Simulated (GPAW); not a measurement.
### The basis that the transmission of CO in line between two Ru chains needs

The cell holds 16 atoms: 14 Ru, 1 C and 1 O. Its edges and angles: a = 9.000 Å, b = 9.000 Å, c = 33.767 Å, α = 90.0°, β = 90.0°, γ = 90.0°. Regions: left lead, 7 atoms (7 Ru); channel, 2 atoms (1 C and 1 O); right lead, 7 atoms (7 Ru). Vacuum lies along a and b. The structure is stacked along c, and the current runs across the ab planes.

- method: GPAW LCAO, PAW setups; Landauer transmission from Green's functions with principal layers (ASE), zero bias (and 1 further level or step)
- program: GPAW 26.7.0
- settings of one run: DZP basis, PBE, grid spacing 0.18 Å, smearing width 0.1 eV, energies (-2, 2, 0.05) eV, broadening 0.0001 eV, 1×1×3 SCF mesh, 10 k-points along the leads, period 11.25 Å, temperature 300 K, bias (0.1, 0.2, 0.5, 1, 1.5, 2) V
- cost: 6 runs, 21 min in all on 1 thread of AMD EPYC 9R45, shared host (the runs of this entry)
- notes: This run has no spin polarisation, although Ru can carry a moment. The geometry was built from estimated bond lengths and not relaxed, so the numbers describe this model structure. The run had no spin polarisation, so a magnetic state, which chains and small molecules with open shells often have, wasn’t tested. The currents use the zero-bias T(E) throughout, which holds only while the bias is small against the distance to the nearest feature.
- conductance: 1.83 G₀
- transmission at the Fermi level, mean of the spins: 1.83

In the dzp basis the junction conducts 1.83 G₀ at 300 K, with T = 1.83 a spin at the Fermi level; the sz basis reaches that conductance within 10 %. At the Fermi level the three most open eigenchannels pass 0.86, 0.86 and 0.10.

[Hosts, paths, dates, database ids (printed as entryN), source tags and the programs' standing remarks are cut or masked in the printed files.]
